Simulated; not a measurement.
# H on Ta(110), ontop start, 2x2 cell: photoemission fingerprints

Wanted: core-level shifts and unfolded surface bands for H on Ta(110), ontop start, 2x2 cell. Spin–orbit coupling is left out of the bands throughout.

Method: DFT, PBE, plane-wave PAW, default files, scalar-relativistic.

Report form: the programs' logs are mostly left out.

## 1. The structure

The cell holds 4 atoms: 4 Ta. Its edges and angles: a = 3.310 Å, b = 2.867 Å, c = 22.022 Å, α = 90.0°, β = 90.0°, γ = 54.7°. It derives from Ta. Vacuum lies along c.

## 2. The clean face

The clean face is the reference for what the added atoms change.

Contents of input.yaml:

```yaml
crystal:
  lattice:
    - [3.31, 0.0, 0.0]
    - [1.655, 2.3405234457, 0.0]
    - [0.0, 0.0, 22.0215703372]
  atoms:
    - { symbol: Ta, position: [0.0, 0.0, 0.659424833] }
    - { symbol: Ta, position: [0.5, 0.0, 0.553141611] }
    - { symbol: Ta, position: [0.0, 0.0, 0.446858389] }
    - { symbol: Ta, position: [0.5, 0.0, 0.340575167] }
kpoints:
  mp_grid: { grid: [16, 16, 1] }
scf:
  occupations: { method: fermi_dirac, width: 0.05 }
  n_extra_bands: 12
hamiltonian:
  xc: pbe
  pseudopotentials: { kind: paw }
output:
  forces: true
  write_potential: true
  volumetric_format: []
  dos:
    projected: true
    de: 0.05
    e_range: [-30, 12]
    method: { smearing: { sigma: 0.1, scheme: gaussian } }
efield:
  axis: 3
  dipole_correction: true
relax:
  f_tol: 0.03
  max_steps: 50
  constraints: [{ sites: [2, 3] }]
```

On the command line:

```
> dft run input.yaml --threads 4 --pin off --max-ram 20480MiB --backend cpu --events-out ev --progress --plain --runs-dir out
```

It took 34 s on 4 threads of Arm Neoverse V1, shared host; peak memory 0.74 GiB; 2.2 min of CPU time.

Step by step:

| step | energy less that of the first step (eV) | largest force component (eV/Å) |
| --- | --- | --- |
| 1 | 0.0000 | 0.4476 |
| 2 | 0.0219 | 0.8236 |
| 3 | -0.0223 | 0.0203 |

Relaxation step 2 was tried and not accepted.

Forces are held to the 4 operations that the run works with; a distortion that breaks them can't arise in this run.

The atoms that moved most (Å):

| atom | dx | dy | dz | length |
| --- | --- | --- | --- | --- |
| Ta1 | 0.000 | 0.000 | -0.096 | 0.096 |

The relaxed structure:

```xyz
4
Lattice="3.3100 0.0000 0.0000 1.6550 2.3405 0.0000 0.0000 0.0000 22.0216" Properties=species:S:1:pos:R:3
Ta    0.0000    0.0000   14.4260
Ta    1.6550    0.0000   12.1827
Ta    0.0000    0.0000    9.8405
Ta    1.6550    0.0000    7.5000
```

Numbers from this step:

| Quantity | Value |
| --- | --- |
| free energy | -39726.7243 eV |
| energy at zero smearing | -39726.7029 eV |
| smearing term TS | 0.04288 eV |
| Fermi energy | 5.290 eV |
| symmetry operations | 4 |
| zero of energy | Fermi level |
| share of occupied states in no projected shell | 0.018 of the occupied states in the window |
| DOS at the Fermi level | 5.109 states/eV/cell |
| work function, upper face | 4.795 eV |
| work function, lower face | 4.861 eV |

The planar mean, electrostatic potential oscillates, so the rows of the table below give means over windows of 1 Å about each position, cut where the curve ends. Its maxima inside the range that stand out by 2 % of the span (Å: eV): 8.7: -1.26, 11.0: -1.24, 13.4: -2.26. Its minima: 7.5: -19.7, 9.8: -19.5, 12.2: -19.5, 14.4: -19.6.

From the Fermi level. The planar mean, electrostatic potential by z; means over each step:

| z (Å) | planar mean, electrostatic potential (eV) |
| --- | --- |
| 0 | 4.84 |
| 1 | 4.86 |
| 2 | 4.86 |
| 3 | 4.86 |
| 4 | 4.83 |
| 5 | 4.58 |
| 6 | 2.14 |
| 7 | -11.7 |
| 8 | -11.5 |
| 9 | -5.89 |
| 10 | -15.8 |
| 11 | -3.65 |
| 12 | -15.6 |
| 13 | -6.60 |
| 14 | -12.8 |
| 15 | -10.4 |
| 16 | 2.50 |
| 17 | 4.56 |
| 18 | 4.77 |
| 19 | 4.79 |
| 20 | 4.79 |
| 21 | 4.80 |

The spectra weight each projected shell by its atomic cross section (Dirac–Hartree–Slater) and angular factor, for unpolarised light with the analyser at 90° from the beam. Broadening, on top of any smearing of the DOS itself: a Gaussian of 0.45 eV and a Lorentzian of 0.2 eV plus 0.08 times the binding energy (full widths), Fermi edge at 77 K. Each atom is damped by exp[−depth/(λ cos θ)], θ = 60° from the normal, λ from the universal curve. The files freeze Ta 4f, so the spectra stop above those lines. Curves are cut 10 eV under the photon energy, above any shell that the free atom's threshold puts out of reach, or at the lower edge of the window: 9.2 eV at 21.2 eV, 9.2 eV at 100 eV, 9.2 eV at 1486.7 eV, 9.2 eV at 5414.7 eV and 9.2 eV at 8047.8 eV. Dipole terms alone, which is rough above 3 keV; no background, satellites or final-state effects.

How the area divides among the shells (%):

| shell | 21.2 eV | 100 eV | 1486.7 eV | 5414.7 eV | 8047.8 eV |
| --- | --- | --- | --- | --- | --- |
| Ta 6s | 0.1 | 3.0 | 4.3 | 10.2 | 15.2 |
| Ta 5d | 99.7 | 96.9 | 95.4 | 89.2 | 84.0 |

Cross sections used, in Mb an electron:

| shell | 21.2 eV | 100 eV | 1486.7 eV | 5414.7 eV | 8047.8 eV |
| --- | --- | --- | --- | --- | --- |
| Ta 6s | 0.025 | 0.0085 | 2.3e-4 | 2.4e-5 | 1.1e-5 |
| Ta 5d | 5.2 | 0.059 | 0.0012 | 5.2e-5 | 1.6e-5 |

At the Fermi level the DOS is 5.11 states/eV a cell, and on the broadened curves Ta 5d holds 84 % of the total there.

## 3. Relaxation

System of this step: Ta16H3. The cell holds 19 atoms: 3 H and 16 Ta. Its edges and angles: a = 6.620 Å, b = 5.733 Å, c = 23.672 Å, α = 90.0°, β = 90.0°, γ = 54.7°. It derives from Ta. How the cell was made: adsorbate; added: H; site: ontop; coverage 0.75 monolayer; cell: 2x2; on one face. Regions: ad, 3 atoms (3 H); L1, 4 atoms (4 Ta); L2, 4 atoms (4 Ta); L3, 4 atoms (4 Ta); rest, 4 atoms (4 Ta). Vacuum lies along c.

Levels and vacuum steps follow bond lengths, so the atoms are relaxed first. 8 atoms are held to stand for the bulk. A dipole correction cancels the field between unlike faces.

Contents of input.yaml:

```yaml
crystal:
  lattice:
    - [6.62, 0.0, 0.0]
    - [3.31, 4.6810468915, 0.0]
    - [0.0, 0.0, 23.6715703372]
  atoms:
    - { symbol: H, position: [0.002394586, 0.0, 0.683164239] }
    - { symbol: H, position: [0.501339867, 0.5, 0.683164239] }
    - { symbol: H, position: [0.001971421, 0.5, 0.683164239] }
    - { symbol: Ta, position: [0.0, 0.0, 0.613460372] }
    - { symbol: Ta, position: [0.5, 0.0, 0.613460372] }
    - { symbol: Ta, position: [0.0, 0.5, 0.613460372] }
    - { symbol: Ta, position: [0.5, 0.5, 0.613460372] }
    - { symbol: Ta, position: [0.75, 0.5, 0.514585501] }
    - { symbol: Ta, position: [0.25, 0.5, 0.514585501] }
    - { symbol: Ta, position: [0.75, 0.0, 0.514585501] }
    - { symbol: Ta, position: [0.25, 0.0, 0.514585501] }
    - { symbol: Ta, position: [0.0, 0.0, 0.415710631] }
    - { symbol: Ta, position: [0.5, 0.0, 0.415710631] }
    - { symbol: Ta, position: [0.0, 0.5, 0.415710631] }
    - { symbol: Ta, position: [0.5, 0.5, 0.415710631] }
    - { symbol: Ta, position: [0.75, 0.5, 0.316835761] }
    - { symbol: Ta, position: [0.25, 0.5, 0.316835761] }
    - { symbol: Ta, position: [0.75, 0.0, 0.316835761] }
    - { symbol: Ta, position: [0.25, 0.0, 0.316835761] }
kpoints:
  mp_grid: { grid: [6, 6, 1] }
scf:
  occupations: { method: fermi_dirac, width: 0.05 }
  n_extra_bands: 15
hamiltonian:
  xc: pbe
  pseudopotentials: { kind: paw }
output:
  forces: true
  write_potential: true
  volumetric_format: []
efield:
  axis: 3
  dipole_correction: true
relax:
  f_tol: 0.03
  max_steps: 45
  constraints: [{ sites: [11, 12, 13, 14, 15, 16, 17, 18] }]
```

Run time: 17 min. Hardware: 4 threads; peak memory 2.6 GiB.

The steps of the relaxation:

| step | energy less that of the first step (eV) | largest force component (eV/Å) |
| --- | --- | --- |
| 1 | 0.0000 | 2.3679 |
| 2 | -0.4404 | 0.7592 |
| 3 | -0.5827 | 0.1666 |
| 4 | -0.7322 | 0.5070 |
| 5 | -1.0509 | 0.6265 |
| 6 | -1.4401 | 0.6019 |
| 7 | -1.8521 | 0.6106 |
| 8 | -2.2947 | 0.6186 |
| 9 | -2.7753 | 0.6692 |
| 10 | -3.2832 | 0.7380 |
| 11 | -3.6893 | 0.6890 |
| 12 | -4.0066 | 0.5014 |
| 13 | -4.2725 | 0.4400 |
| 14 | -4.4048 | 0.1929 |
| 15 | -4.5129 | 0.0808 |
| 16 | -4.5280 | 0.0380 |
| 17 | -4.5276 | 0.0438 |
| 18 | -4.5286 | 0.0082 |

Relaxation step 17 was tried and not accepted.

The atoms that moved most (Å):

| atom | dx | dy | dz | length |
| --- | --- | --- | --- | --- |
| H1 | 1.701 | 0.568 | -0.720 | 1.933 |
| H3 | 1.617 | 0.654 | -0.634 | 1.856 |
| H2 | 1.577 | -0.612 | -0.654 | 1.813 |
| Ta5 | -0.002 | -0.016 | -0.116 | 0.117 |
| Ta4 | 0.001 | 0.005 | -0.035 | 0.036 |
| Ta7 | -0.015 | -0.019 | -0.023 | 0.034 |
| Ta10 | 0.010 | -0.005 | -0.022 | 0.025 |
| Ta9 | -0.005 | -0.012 | -0.008 | 0.016 |

Final coordinates:

```cif
data_structure
_symmetry_space_group_name_H-M 'P 1'
_symmetry_Int_Tables_number 1
_cell_length_a 6.6200
_cell_length_b 5.7331
_cell_length_c 23.6716
_cell_angle_alpha 90.000
_cell_angle_beta 90.000
_cell_angle_gamma 54.736
_cell_volume 733.55
loop_
_atom_site_label
_atom_site_type_symbol
_atom_site_fract_x
_atom_site_fract_y
_atom_site_fract_z
_atom_site_occupancy
H1 H 0.19875 0.12132 0.65275 1
H2 H 0.80486 0.36928 0.65554 1
H3 H 0.17638 0.63978 0.65640 1
Ta4 Ta 0.99961 0.00106 0.61197 1
Ta5 Ta 0.50143 0.99653 0.60855 1
Ta6 Ta 0.99922 0.50177 0.61309 1
Ta7 Ta 0.49982 0.49585 0.61249 1
Ta8 Ta 0.74871 0.50175 0.51428 1
Ta9 Ta 0.25046 0.49742 0.51424 1
Ta10 Ta 0.75207 0.99898 0.51365 1
Ta11 Ta 0.24882 0.99883 0.51445 1
Ta12 Ta 0.00000 0.00000 0.41571 1
Ta13 Ta 0.50000 0.00000 0.41571 1
Ta14 Ta 0.00000 0.50000 0.41571 1
Ta15 Ta 0.50000 0.50000 0.41571 1
Ta16 Ta 0.75000 0.50000 0.31684 1
Ta17 Ta 0.25000 0.50000 0.31684 1
Ta18 Ta 0.75000 0.00000 0.31684 1
Ta19 Ta 0.25000 0.00000 0.31684 1
```

Numbers from this step:

```yaml
free_energy: -158957.3009 eV
energy_at_zero_smearing: -158957.2109 eV
smearing_term_ts: 0.1800 eV
fermi_energy: 4.786 eV
symmetry_operations: 1
work_function_upper_face: 4.438 eV
work_function_lower_face: 4.804 eV
```

The relaxation ends 238 meV an atom lower, with a largest force component of 0.0082 eV/Å on the free atoms. For the work function, upper face, step 2 gave 4.79 eV; this run, with 19 atoms, gives 4.44 eV (-7 %).

## 4. Bands by layer

This is the main run. States are solved along the surface zone's path and weighed by where they lie along the normal, since photoemission sees the top layers. The cell holds 4 small cells, so the bands are unfolded.

Contents of input.yaml:

```yaml
crystal:
  lattice:
    - [6.62, 0.0, 0.0]
    - [3.31, 4.6810468915, 0.0]
    - [0.0, 0.0, 23.6715703372]
  atoms:
    - { symbol: H, position: [0.1987491755, 0.1213227696, 0.6527464393] }
    - { symbol: H, position: [0.8048565338, 0.3692751698, 0.6555363279] }
    - { symbol: H, position: [0.176377375, 0.6397809435, 0.6564001558] }
    - { symbol: Ta, position: [-0.0003852777, 0.0010559606, 0.6119653627] }
    - { symbol: Ta, position: [0.5014342884, -0.0034749872, 0.6085462509] }
    - { symbol: Ta, position: [-0.0007821087, 0.5017680508, 0.6130871964] }
    - { symbol: Ta, position: [0.4998215648, 0.4958500924, 0.6124872738] }
    - { symbol: Ta, position: [0.7487069605, 0.5017512583, 0.5142792128] }
    - { symbol: Ta, position: [0.2504633279, 0.4974248959, 0.5142435116] }
    - { symbol: Ta, position: [0.752072246, -0.0010156823, 0.51364882] }
    - { symbol: Ta, position: [0.2488160982, -0.001167629, 0.5144466348] }
    - { symbol: Ta, position: [0.0, 0.0, 0.415710631] }
    - { symbol: Ta, position: [0.5, 0.0, 0.415710631] }
    - { symbol: Ta, position: [0.0, 0.5, 0.415710631] }
    - { symbol: Ta, position: [0.5, 0.5, 0.415710631] }
    - { symbol: Ta, position: [0.75, 0.5, 0.316835761] }
    - { symbol: Ta, position: [0.25, 0.5, 0.316835761] }
    - { symbol: Ta, position: [0.75, 0.0, 0.316835761] }
    - { symbol: Ta, position: [0.25, 0.0, 0.316835761] }
kpoints:
  mp_grid: { grid: [8, 8, 1] }
scf:
  occupations: { method: fermi_dirac, width: 0.05 }
  n_extra_bands: 19
hamiltonian:
  xc: pbe
  pseudopotentials: { kind: paw }
output:
  forces: true
  write_potential: true
  volumetric_format: []
  dos:
    projected:
      site_lists:
        adsorbate: [0, 1, 2]
        layer_1: [3, 4, 5, 6]
        layer_2: [7, 8, 9, 10]
        layer_3: [11, 12, 13, 14]
        other_layers: [15, 16, 17, 18]
    de: 0.05
    e_range: [-30, 12]
    method: { smearing: { sigma: 0.15, scheme: gaussian } }
  eigenstates:
    kpoints:
      - [0.0, 0.0, 0.0]
      - [-0.125, 0.0, 0.0]
      - [-0.25, 0.0, 0.0]
      - [-0.375, 0.0, 0.0]
      - [0.5, 0.0, 0.0]
      - [0.375, 0.0, 0.0]
      # [... 26 more points ...]
      - [-0.14285714, 0.14285714, 0.0]
      - [-0.07142857, 0.07142857, 0.0]
    e_range: [-8.0, 4.0]
    unfold:
      supercell_matrix: [[2, 0, 0], [0, 2, 0], [0, 0, 1]]
      layers:
        axis: 3
        edges: [0.147857, 0.435948, 0.436048, 0.563366, 0.563466, 0.825377]
efield:
  axis: 3
  dipole_correction: true
```

It took 5.8 min on 4 threads; peak memory 4 GiB; 23 min of CPU time.

Numbers from this step:

```yaml
free_energy: -158957.3177 eV
energy_at_zero_smearing: -158957.2355 eV
smearing_term_ts: 0.1644 eV
fermi_energy: 4.777 eV
share_of_occupied_states_in_no_projected_shell: 0.0178 of the occupied states in the window
dos_at_the_fermi_level: 20.12 states/eV/cell
work_function_upper_face: 4.431 eV
work_function_lower_face: 4.818 eV
```

A(k,E), total over k along the path and E. Zero: Fermi level.

Ten even steps from '0' (0.02 eV⁻¹) to '9' (5.78 eV⁻¹), each cell a mean:
```
001300035634400220002523200221
100231126511220032111433310212
110134555612121013555321133222
221026778342112003775112334221
332255479532333235448954421333
237986665421134897665763334443
236643244333223764235565345542
787555531223478655553256554666
321111100210142111211134566444
111110000222111110000123366311
111100001332101110000123686320
222200001266432210000113511533
321110002124532121000213000243
531011011213453102002111000035
132202212110013210221111000001
002110110100000211001100000000
111111110100000112112110000100
001101202011111110120100000001
000110000000000110000100000000
000011010000000002002000000000
000111211000000010220100000000
000010010000000001001000000000
```
Columns: k along the path (Å⁻¹) from 0 to 5.89 (not evenly spaced); rows upwards: E (eV) from -7.7 to 2.03.

A(k,E), top over k along the path and E. Zero: Fermi level.

Values in eV⁻¹, 12 rows by 16 columns, each cell a mean:
```
0.13 0.53 0.21 0.20 0.89 0.74 0.67 0.22 0.60 0.20 0.28 0.69 0.62 0.26 0.25 0.41
0.16 0.14 0.55 0.54 1.02 0.53 0.33 0.27 0.21 0.54 0.55 0.62 0.34 0.28 0.38 0.29
0.47 0.38 0.64 0.67 1.02 0.71 0.49 0.45 0.48 0.65 0.71 0.80 0.50 0.81 0.68 0.49
0.53 0.87 0.82 0.81 0.71 0.50 0.46 0.59 0.95 0.87 0.83 0.90 0.81 0.61 0.81 0.56
0.49 0.53 0.66 0.71 0.31 0.31 0.28 0.51 0.54 0.64 0.66 0.43 0.58 0.63 0.58 0.50
0.33 0.37 0.31 0.27 0.31 0.39 0.33 0.26 0.36 0.28 0.27 0.30 0.45 0.78 0.61 0.25
0.45 0.29 0.17 0.14 0.15 0.35 0.47 0.45 0.20 0.18 0.14 0.17 0.39 0.27 0.35 0.57
0.52 0.23 0.09 0.11 0.11 0.13 0.23 0.33 0.13 0.08 0.11 0.12 0.17 0.14 0.13 0.30
0.46 0.25 0.13 0.08 0.16 0.19 0.23 0.30 0.20 0.12 0.10 0.16 0.37 0.36 0.29 0.32
0.19 0.41 0.12 0.10 0.14 0.58 0.59 0.52 0.30 0.09 0.10 0.20 0.25 0.15 0.32 0.43
0.03 0.13 0.10 0.06 0.25 0.16 0.05 0.05 0.34 0.10 0.07 0.27 0.19 0.12 0.05 0.04
0.04 0.24 0.50 0.13 0.49 0.05 0.02 0.03 0.26 0.40 0.24 0.41 0.03 0.02 0.03 0.02
```
Columns: k along the path (Å⁻¹) from 0 to 5.89 (not evenly spaced); rows upwards: E (eV) from -7.7 to 2.03.

A(k,E), middle over k along the path and E. Zero: Fermi level.

Ten even steps from '_' (0.00 eV⁻¹) to '@' (2.02 eV⁻¹), each cell a mean:
```
______..______::==--::::--____....______..::__....____....__
______..::......----......______::::............::..__......
________--++**++--==__..__..____..--++****::..____........__
::..____::##@@%%**..::..__....____--%%@@**..__::..__..__....
----::::++====++%%--....::==--..--**====##%%++--..____..--==
::==##%%**==----::==::....--++%%%%**------++**--::....--==--
::--++++::....::--::====::::--**==::....::======--====++--::
**####++==----::....::--==**%%**++------::::--==++====**++**
==::..........____::..__..==::..........__..::--==**##====++
........__________::......____....________..------**%%::..__
........________..----....__......________..::--##@@%%::..__
........________..::****--........________....--**....**::::
..........______....::++**....__..________....--______::==..
**==..__....__..__::::==++**--..__..____..__....________==##
..----::__..::..::..::____..==::..__::::....::..__________..
____::....____......__________::....____....________________
____......::..::__..__________....::....::__..______________
______..__..::..::______________..__::::__..________________
______....______________________..________..________________
________....__..__________________..____..__________________
__________....______________________....____________________
____________________________________________________________
```
Columns: k along the path (Å⁻¹) from 0 to 5.89 (not evenly spaced); rows upwards: E (eV) from -7.7 to 2.03.

A(k,E), bottom over k along the path and E. Zero: Fermi level.

Values in eV⁻¹, 12 rows by 16 columns, each cell a mean:
```
0.25 0.43 0.44 0.22 1.57 0.92 0.92 0.18 0.57 0.33 0.27 1.12 1.02 0.42 0.47 0.46
0.71 0.16 0.89 1.58 1.56 0.99 0.36 0.64 0.15 1.11 1.48 0.56 0.32 1.19 0.99 0.77
0.81 1.06 1.78 1.80 2.04 1.01 0.64 0.93 1.17 1.79 1.93 2.18 1.15 0.75 1.02 0.80
0.74 2.10 1.59 1.17 1.18 0.73 0.61 0.86 2.22 1.47 1.21 1.47 1.21 1.00 1.46 0.75
1.51 0.82 0.52 0.48 0.23 0.60 0.53 1.47 0.67 0.52 0.42 0.38 1.75 1.66 1.26 1.46
0.24 0.28 0.07 0.05 0.15 0.85 0.55 0.25 0.24 0.06 0.05 0.23 0.77 1.51 1.16 0.34
0.96 0.69 0.25 0.04 0.44 1.02 1.62 0.87 0.64 0.16 0.05 0.49 0.68 0.31 0.56 1.03
0.85 0.54 0.52 0.40 0.52 0.51 0.65 0.89 0.43 0.55 0.44 0.43 0.33 0.04 0.07 0.70
0.09 0.37 0.41 0.46 0.41 0.18 0.05 0.11 0.42 0.40 0.48 0.44 0.09 0.02 0.02 0.05
0.02 0.23 0.31 0.47 0.30 0.03 0.02 0.02 0.29 0.34 0.42 0.32 0.02 0.01 0.01 0.02
0.01 0.02 0.46 0.26 0.27 0.01 0.01 0.01 0.10 0.43 0.31 0.18 0.01 0.01 0.01 0.01
0.01 0.01 0.13 0.44 0.04 0.01 0.01 0.01 0.02 0.21 0.39 0.03 0.01 0.01 0.01 0.01
```
Columns: k along the path (Å⁻¹) from 0 to 5.89 (not evenly spaced); rows upwards: E (eV) from -7.7 to 2.03.

Peaks of A(k,E) at the labelled points: for each region the eleven nearest the zero at most, each over 6 % of that point's highest, less those above the energy where the solved bands run out; weight and spread sum the levels within three half widths or 0.3 eV, so near peaks share levels. Peaks of the spectral function, the first 40 of 177 rows:

| point | weight on | E (eV) | A (1/eV) | weight near the peak | rms spread of levels (eV) |
| --- | --- | --- | --- | --- | --- |
| (½,0) | total | -3.22 | 2.945 | 1.053 | 0.088 |
| (½,0) | total | -2.52 | 1.459 | 0.509 | 0.108 |
| (½,0) | total | -2.3 | 0.891 | 0.509 | 0.108 |
| (½,0) | total | -1.46 | 7.806 | 3.147 | 0.1 |
| (½,0) | total | -0.7 | 2.182 | 0.703 | 0.083 |
| (½,0) | total | -0.12 | 3.413 | 1.056 | 0.072 |
| (½,0) | total | 0.42 | 2.705 | 0.994 | 0.087 |
| (½,0) | total | 1.24 | 3.259 | 0.996 | 0.014 |
| (½,0) | total | 2.02 | 0.473 | 0.124 | 0.13 |
| (½,0) | top | -2.52 | 0.704 | 0.264 | 0.104 |
| (½,0) | top | -2.3 | 0.361 | 0.264 | 0.104 |
| (½,0) | top | -1.46 | 0.849 | 0.482 | 0.152 |
| (½,0) | top | -1.24 | 0.753 | 0.477 | 0.16 |
| (½,0) | top | -0.7 | 0.736 | 0.248 | 0.081 |
| (½,0) | top | -0.12 | 0.785 | 0.253 | 0.094 |
| (½,0) | top | 0.42 | 0.714 | 0.265 | 0.097 |
| (½,0) | top | 1.24 | 0.268 | 0.074 | 0.033 |
| (½,0) | top | 2.02 | 0.259 | 0.085 | 0.129 |
| (½,0) | middle | -3.18 | 0.598 | 0.196 | 0.06 |
| (½,0) | middle | -2.52 | 0.451 | 0.166 | 0.112 |
| (½,0) | middle | -2.3 | 0.307 | 0.166 | 0.112 |
| (½,0) | middle | -1.46 | 2.678 | 1.085 | 0.104 |
| (½,0) | middle | -0.7 | 0.675 | 0.21 | 0.082 |
| (½,0) | middle | -0.12 | 1.574 | 0.49 | 0.057 |
| (½,0) | middle | 0.42 | 0.827 | 0.301 | 0.087 |
| (½,0) | middle | 1.24 | 0.523 | 0.154 | 0.014 |
| (½,0) | bottom | -4.08 | 1.609 | 0.627 | 0.077 |
| (½,0) | bottom | -3.58 | 1.408 | 0.448 | 0.112 |
| (½,0) | bottom | -3.22 | 1.915 | 0.702 | 0.078 |
| (½,0) | bottom | -2.52 | 0.303 | 0.079 | 0.11 |
| (½,0) | bottom | -1.44 | 4.346 | 1.578 | 0.068 |
| (½,0) | bottom | -0.7 | 0.77 | 0.245 | 0.085 |
| (½,0) | bottom | -0.12 | 1.052 | 0.312 | 0.072 |
| (½,0) | bottom | 0.42 | 1.162 | 0.427 | 0.081 |
| (½,0) | bottom | 1.24 | 2.467 | 0.768 | 0.01 |
| Γ | total | -2.52 | 0.598 | 0.271 | 0.12 |
| Γ | total | -2.28 | 0.646 | 0.271 | 0.12 |
| Γ | total | -1.48 | 3.724 | 1.544 | 0.125 |
| Γ | total | -1.08 | 4.001 | 1.443 | 0.074 |
| Γ | total | -0.34 | 6.4 | 2.071 | 0.049 |

[end of part 1 of 2]

[Logs are printed without paths, hosts, clocks, repeated set-up lines and the standing remarks that a program may print on its own settings, such as how far it seeks lower states.]

[Hosts, paths, dates, database ids (printed as entryN), source tags and the programs' standing remarks are cut or masked in the printed files.]

[Maps of the electrostatic potential energy from the program leave out the sawtooth potential of an applied field or a dipole correction, so their vacuum need not be flat; work functions include it.]
